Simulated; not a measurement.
# A breaking trace: apex to apex contact, between Al (111) faces with pyramids, part 5 of 6

Aim: conductance and force as the electrodes are drawn apart.

DFT PBE, plane waves, PAW; relaxation of a junction, electrodes held but for their tips (the session's first sound run).

So far, conductance of the junction (G₀): step 3 (transmission between the leads, displacement -1 Å) 0.725; step 5 (displacement -0.7 Å) 0.769; step 7 (displacement -0.4 Å) 0.848; step 9 (displacement -0.1 Å) 0.935.

## 11. Transmission, displacement 0.3 Å

This step: DFT PBE, plane waves, PAW; transmission of a junction between electrodes.

The transmission is computed for this geometry in the same way.

Contents of input.yaml:

```yaml
crystal:
  lattice:
    - [8.570134188, 0.0, 0.0]
    - [4.285067094, 7.4219539206, 0.0]
    - [0.0, 0.0, 23.5369467319]
  atoms:
    - { symbol: Al, position: [0.722222222, 0.722222222, 0.0] }
    - { symbol: Al, position: [0.722222222, 0.055555556, 0.0] }
    - { symbol: Al, position: [0.722222222, 0.388888889, 0.0] }
    - { symbol: Al, position: [0.055555556, 0.722222222, 0.0] }
    - { symbol: Al, position: [0.0555555557, 0.0555555557, 0.0] }
    - { symbol: Al, position: [0.0555555557, 0.3888888887, 0.0] }
    - { symbol: Al, position: [0.388888889, 0.722222222, 0.0] }
    - { symbol: Al, position: [0.3888888887, 0.0555555557, 0.0] }
    - { symbol: Al, position: [0.388888889, 0.388888889, 0.0] }
    - { symbol: Al, position: [0.8333333333, 0.8333333333, 0.099099306] }
    - { symbol: Al, position: [0.833333333, 0.166666667, 0.099099306] }
    - { symbol: Al, position: [0.833333333, 0.5, 0.099099306] }
    - { symbol: Al, position: [0.166666667, 0.833333333, 0.099099306] }
    - { symbol: Al, position: [0.1666666667, 0.1666666667, 0.099099306] }
    - { symbol: Al, position: [0.166666667, 0.5, 0.099099306] }
    - { symbol: Al, position: [0.5, 0.833333333, 0.099099306] }
    - { symbol: Al, position: [0.5, 0.166666667, 0.099099306] }
    - { symbol: Al, position: [0.5, 0.5, 0.099099306] }
    - { symbol: Al, position: [0.9444444443, 0.9444444443, 0.198198612] }
    - { symbol: Al, position: [0.944444444, 0.277777778, 0.198198612] }
    - { symbol: Al, position: [0.9444444443, 0.6111111113, 0.198198612] }
    - { symbol: Al, position: [0.277777778, 0.944444444, 0.198198612] }
    - { symbol: Al, position: [0.277777778, 0.277777778, 0.198198612] }
    - { symbol: Al, position: [0.277777778, 0.611111111, 0.198198612] }
    - { symbol: Al, position: [0.6111111113, 0.9444444443, 0.198198612] }
    - { symbol: Al, position: [0.611111111, 0.277777778, 0.198198612] }
    - { symbol: Al, position: [0.611111111, 0.611111111, 0.198198612] }
    - { symbol: Al, position: [0.3883101045, 0.3883101045, 0.29094673] }
    - { symbol: Al, position: [0.7233797911, 0.3883101045, 0.29094673] }
    - { symbol: Al, position: [0.3883101045, 0.7233797911, 0.29094673] }
    - { symbol: Al, position: [0.5, 0.5, 0.3815808788] }
    - { symbol: Al, position: [0.5, 0.5, 0.5193198152] }
    - { symbol: Al, position: [0.6116898955, 0.6116898955, 0.609953964] }
    - { symbol: Al, position: [0.2766202089, 0.6116898955, 0.609953964] }
    - { symbol: Al, position: [0.6116898955, 0.2766202089, 0.609953964] }
    - { symbol: Al, position: [0.388888889, 0.388888889, 0.702702082] }
    - { symbol: Al, position: [0.388888889, 0.722222222, 0.702702082] }
    - { symbol: Al, position: [0.3888888887, 0.0555555557, 0.702702082] }
    - { symbol: Al, position: [0.722222222, 0.388888889, 0.702702082] }
    - { symbol: Al, position: [0.722222222, 0.722222222, 0.702702082] }
    - { symbol: Al, position: [0.722222222, 0.055555556, 0.702702082] }
    - { symbol: Al, position: [0.0555555557, 0.3888888887, 0.702702082] }
    - { symbol: Al, position: [0.055555556, 0.722222222, 0.702702082] }
    - { symbol: Al, position: [0.0555555557, 0.0555555557, 0.702702082] }
    - { symbol: Al, position: [0.5, 0.5, 0.801801388] }
    - { symbol: Al, position: [0.5, 0.833333333, 0.801801388] }
    - { symbol: Al, position: [0.5, 0.166666667, 0.801801388] }
    - { symbol: Al, position: [0.833333333, 0.5, 0.801801388] }
    - { symbol: Al, position: [0.8333333333, 0.8333333333, 0.801801388] }
    - { symbol: Al, position: [0.833333333, 0.166666667, 0.801801388] }
    - { symbol: Al, position: [0.166666667, 0.5, 0.801801388] }
    - { symbol: Al, position: [0.166666667, 0.833333333, 0.801801388] }
    - { symbol: Al, position: [0.1666666667, 0.1666666667, 0.801801388] }
    - { symbol: Al, position: [0.611111111, 0.611111111, 0.900900694] }
    - { symbol: Al, position: [0.6111111113, 0.9444444443, 0.900900694] }
    - { symbol: Al, position: [0.611111111, 0.277777778, 0.900900694] }
    - { symbol: Al, position: [0.9444444443, 0.6111111113, 0.900900694] }
    - { symbol: Al, position: [0.9444444443, 0.9444444443, 0.900900694] }
    - { symbol: Al, position: [0.944444444, 0.277777778, 0.900900694] }
    - { symbol: Al, position: [0.277777778, 0.611111111, 0.900900694] }
    - { symbol: Al, position: [0.277777778, 0.944444444, 0.900900694] }
    - { symbol: Al, position: [0.277777778, 0.277777778, 0.900900694] }
kpoints:
  mp_grid: { grid: [4, 4, 1] }
scf:
  occupations: { method: fermi_dirac, width: 0.1 }
hamiltonian:
  xc: pbe
output:
  transmission:
    leads: [[53, 0]]
    e_range: [-0.28, 0.28]
    de: 0.035
    kmesh: [4, 4]
  write_potential: true
  write_density: true
  volumetric_format: npy
```

Run with:

```
dft run input.yaml --threads 8 --pin off --max-ram 20480MiB --backend cpu --events-out ev --progress --plain --runs-dir out
```

Numbers of over 12 decimals in the logs are rounded to 6 here.

The log of the run:

```text
[...]
Crystal: 62 atoms, lattice volume = 1497.118 Å³
Basis set: ecut = 420 eV, 29305 PW (Γ)
Bands: 155, of which v1, the nominal top of the filled ones, is band 93 counted from 1 (92 counted from 0)
Symmetry: 12 space group operations
[...]
k-points: 4 of 16
[...]
--- Transmission ---
  basis      : 559 plane waves across, 30 finite elements along
  points     : 4, standing for a mesh of 4 x 4
[...]
filled         : 15.3 meV over the level at which it is neutral
    channels       : 1.206250e1 a spin
[...]
junction   : crystal 0 to crystal 0, -0.47 to 20.74 Å
    transmission   : 1.024571e0 a spin
[...]
resistance     : 7.2857e-3 Ω µm² beyond half of each lead's own
[key lines of the parts left out:]
SCF converged after 7 iterations
Free energy (F): -33315.317277 eV
Fermi energy:    4.141631 eV
```

Elapsed: 11 min, on 8 threads of Arm Neoverse V2, shared host; peak memory 5 GiB; 73 min of CPU time.

Table of transmission, one spin by energy, zero at the Fermi level:

| energy (eV) | transmission, one spin |
| --- | --- |
| -0.280 | 1.01 |
| -0.245 | 1.02 |
| -0.210 | 1.04 |
| -0.175 | 1.04 |
| -0.140 | 1.06 |
| -0.105 | 1.11 |
| -0.070 | 1.03 |
| -0.035 | 1.01 |
| 0.000 | 1.02 |
| 0.035 | 1.04 |
| 0.070 | 1.05 |
| 0.105 | 1.06 |
| 0.140 | 1.07 |
| 0.175 | 1.08 |
| 0.210 | 1.08 |
| 0.245 | 1.09 |
| 0.280 | 1.10 |

The conductance is 1.03 G₀. The conductance is 1.1 times that of the last run that gave one. The lead's Hamiltonian steps by 42.4 meV, which the program calls too much for a lead. The largest term of the program's error estimate is 16 %, from the k-mesh.

## 12. Relaxation of the scattering region, displacement 0.7 Å

This step: DFT PBE, plane waves, PAW; relaxation of a junction, electrodes held but for their tips.

The electrodes are moved to a displacement of 0.7 Å, starting from the last relaxed geometry, with the added length put in thirds behind each tip atom and into one gap between the tips; the free atoms then relax.

The cell differs from the one that the last finished run ended in (c 23.537 → 23.937 Å).

Contents of input.yaml:

```yaml
crystal:
  lattice:
    - [8.570134188, 0.0, 0.0]
    - [4.285067094, 7.4219539206, 0.0]
    - [0.0, 0.0, 23.9369467319]
  atoms:
    - { symbol: Al, position: [0.722222222, 0.722222222, 0.0] }
    - { symbol: Al, position: [0.722222222, 0.055555556, 0.0] }
    - { symbol: Al, position: [0.722222222, 0.388888889, 0.0] }
    - { symbol: Al, position: [0.055555556, 0.722222222, 0.0] }
    - { symbol: Al, position: [0.055555556, 0.055555556, 0.0] }
    - { symbol: Al, position: [0.055555556, 0.388888889, 0.0] }
    - { symbol: Al, position: [0.388888889, 0.722222222, 0.0] }
    - { symbol: Al, position: [0.388888889, 0.055555556, 0.0] }
    - { symbol: Al, position: [0.388888889, 0.388888889, 0.0] }
    - { symbol: Al, position: [0.833333333, 0.833333333, 0.0974433] }
    - { symbol: Al, position: [0.833333333, 0.166666667, 0.0974433] }
    - { symbol: Al, position: [0.833333333, 0.5, 0.0974433] }
    - { symbol: Al, position: [0.166666667, 0.833333333, 0.0974433] }
    - { symbol: Al, position: [0.166666667, 0.166666667, 0.0974433] }
    - { symbol: Al, position: [0.166666667, 0.5, 0.0974433] }
    - { symbol: Al, position: [0.5, 0.833333333, 0.0974433] }
    - { symbol: Al, position: [0.5, 0.166666667, 0.0974433] }
    - { symbol: Al, position: [0.5, 0.5, 0.0974433] }
    - { symbol: Al, position: [0.944444444, 0.944444444, 0.1948866] }
    - { symbol: Al, position: [0.944444444, 0.277777778, 0.1948866] }
    - { symbol: Al, position: [0.944444444, 0.611111111, 0.1948866] }
    - { symbol: Al, position: [0.277777778, 0.944444444, 0.1948866] }
    - { symbol: Al, position: [0.277777778, 0.277777778, 0.1948866] }
    - { symbol: Al, position: [0.277777778, 0.611111111, 0.1948866] }
    - { symbol: Al, position: [0.611111111, 0.944444444, 0.1948866] }
    - { symbol: Al, position: [0.611111111, 0.277777778, 0.1948866] }
    - { symbol: Al, position: [0.611111111, 0.611111111, 0.1948866] }
    - { symbol: Al, position: [0.388310104, 0.388310104, 0.286084845] }
    - { symbol: Al, position: [0.723379791, 0.388310104, 0.286084845] }
    - { symbol: Al, position: [0.388310104, 0.723379791, 0.286084845] }
    - { symbol: Al, position: [0.5, 0.5, 0.380774635] }
    - { symbol: Al, position: [0.5, 0.5, 0.521782065] }
    - { symbol: Al, position: [0.611689896, 0.611689896, 0.616471855] }
    - { symbol: Al, position: [0.276620209, 0.611689896, 0.616471855] }
    - { symbol: Al, position: [0.611689896, 0.276620209, 0.616471855] }
    - { symbol: Al, position: [0.388888889, 0.388888889, 0.707670099] }
    - { symbol: Al, position: [0.388888889, 0.722222222, 0.707670099] }
    - { symbol: Al, position: [0.388888889, 0.055555556, 0.707670099] }
    - { symbol: Al, position: [0.722222222, 0.388888889, 0.707670099] }
    - { symbol: Al, position: [0.722222222, 0.722222222, 0.707670099] }
    - { symbol: Al, position: [0.722222222, 0.055555556, 0.707670099] }
    - { symbol: Al, position: [0.055555556, 0.388888889, 0.707670099] }
    - { symbol: Al, position: [0.055555556, 0.722222222, 0.707670099] }
    - { symbol: Al, position: [0.055555556, 0.055555556, 0.707670099] }
    - { symbol: Al, position: [0.5, 0.5, 0.8051134] }
    - { symbol: Al, position: [0.5, 0.833333333, 0.8051134] }
    - { symbol: Al, position: [0.5, 0.166666667, 0.8051134] }
    - { symbol: Al, position: [0.833333333, 0.5, 0.8051134] }
    - { symbol: Al, position: [0.833333333, 0.833333333, 0.8051134] }
    - { symbol: Al, position: [0.833333333, 0.166666667, 0.8051134] }
    - { symbol: Al, position: [0.166666667, 0.5, 0.8051134] }
    - { symbol: Al, position: [0.166666667, 0.833333333, 0.8051134] }
    - { symbol: Al, position: [0.166666667, 0.166666667, 0.8051134] }
    - { symbol: Al, position: [0.611111111, 0.611111111, 0.9025567] }
    - { symbol: Al, position: [0.611111111, 0.944444444, 0.9025567] }
    - { symbol: Al, position: [0.611111111, 0.277777778, 0.9025567] }
    - { symbol: Al, position: [0.944444444, 0.611111111, 0.9025567] }
    - { symbol: Al, position: [0.944444444, 0.944444444, 0.9025567] }
    - { symbol: Al, position: [0.944444444, 0.277777778, 0.9025567] }
    - { symbol: Al, position: [0.277777778, 0.611111111, 0.9025567] }
    - { symbol: Al, position: [0.277777778, 0.944444444, 0.9025567] }
    - { symbol: Al, position: [0.277777778, 0.277777778, 0.9025567] }
kpoints:
  mp_grid: { grid: [2, 2, 1] }
scf:
  occupations: { method: fermi_dirac, width: 0.1 }
hamiltonian:
  xc: pbe
relax:
  constraints:
    - { sites: [0, 1, 2, 3, 4, 5, 6, 7, 8, 9, 10, 11, 12, 13, 14, 15, 16, 17, 18, 19, 20, 21, 22, 23, 24, 25, 26, 35, 36, 37, 38, 39, 40, 41, 42, 43, 44, 45, 46, 47, 48, 49, 50, 51, 52, 53, 54, 55, 56, 57, 58, 59, 60, 61] }
  f_tol: 0.06
  max_steps: 35
basis:
  ecutwfc: "350 eV"
```

The log of the run:

```text
[...]
Crystal: 62 atoms, lattice volume = 1522.561 Å³
Basis set: ecut = 350 eV, 22603 PW (Γ), exchange–correlation on 108×108×300 points (8 copies of the dense FFT grid, shifted against one another)
Bands: 155, of which v1, the nominal top of the filled ones, is band 93 counted from 1 (92 counted from 0)
Symmetry: 12 space group operations
[...]
k-points: 2 of 4
[...]
- { symbol: Al, position: [0.055556, 0.388889, -1.4516128923891538e-10] }
    - { symbol: Al, position: [0.388889, 0.722222, -1.4516128923891538e-10] }
    - { symbol: Al, position: [0.388889, 0.055556, -1.4516128923891538e-10] }
[...]
- { symbol: Al, position: [0.944444, 0.277778, 0.902557] }
    - { symbol: Al, position: [0.277777778, 0.611111, 0.902557] }
    - { symbol: Al, position: [0.277778, 0.944444, 0.902557] }
    - { symbol: Al, position: [0.277778, 0.277778, 0.902557] }
[key lines of the parts left out:]
SCF converged after 6 iterations
Free energy (F): -33315.665518 eV
Fermi energy:    4.008563 eV
```

Elapsed: 9.7 s, on 8 threads; peak memory 2.3 GiB.

The largest force component on a free atom ends at 0.026 eV/Å, under the limit of 0.06. 

## 13. Side by side

Times are for 8 threads of Arm Neoverse V2, shared host. The series side by side:

| no. | displacement (Å) | energy at zero smearing less the lowest (eV) | time | memory (GiB) |
| --- | --- | --- | --- | --- |
| 1 | -1 | 0 | 9.2 s | 2.1 |
| 2 | -0.7 | 0.01628 | 7.6 s | 2.1 |
| 3 | -0.4 | 0.1595 | 6.6 s | 2.2 |
| 4 | -0.1 | 0.3839 | 7 s | 2.2 |
| 5 | 0.3 | 0.7215 | 6.9 s | 2.2 |
| 6 | 0.7 | 0.9899 | 9.7 s | 2.3 |

(Continued in part 6 of 6.)

[Logs are printed without paths, hosts, clocks, repeated set-up lines and the standing remarks that a program may print on its own settings, such as how far it seeks lower states.]

[Hosts, paths, dates, database ids (printed as entryN), source tags and the programs' standing remarks are cut or masked in the printed files.]
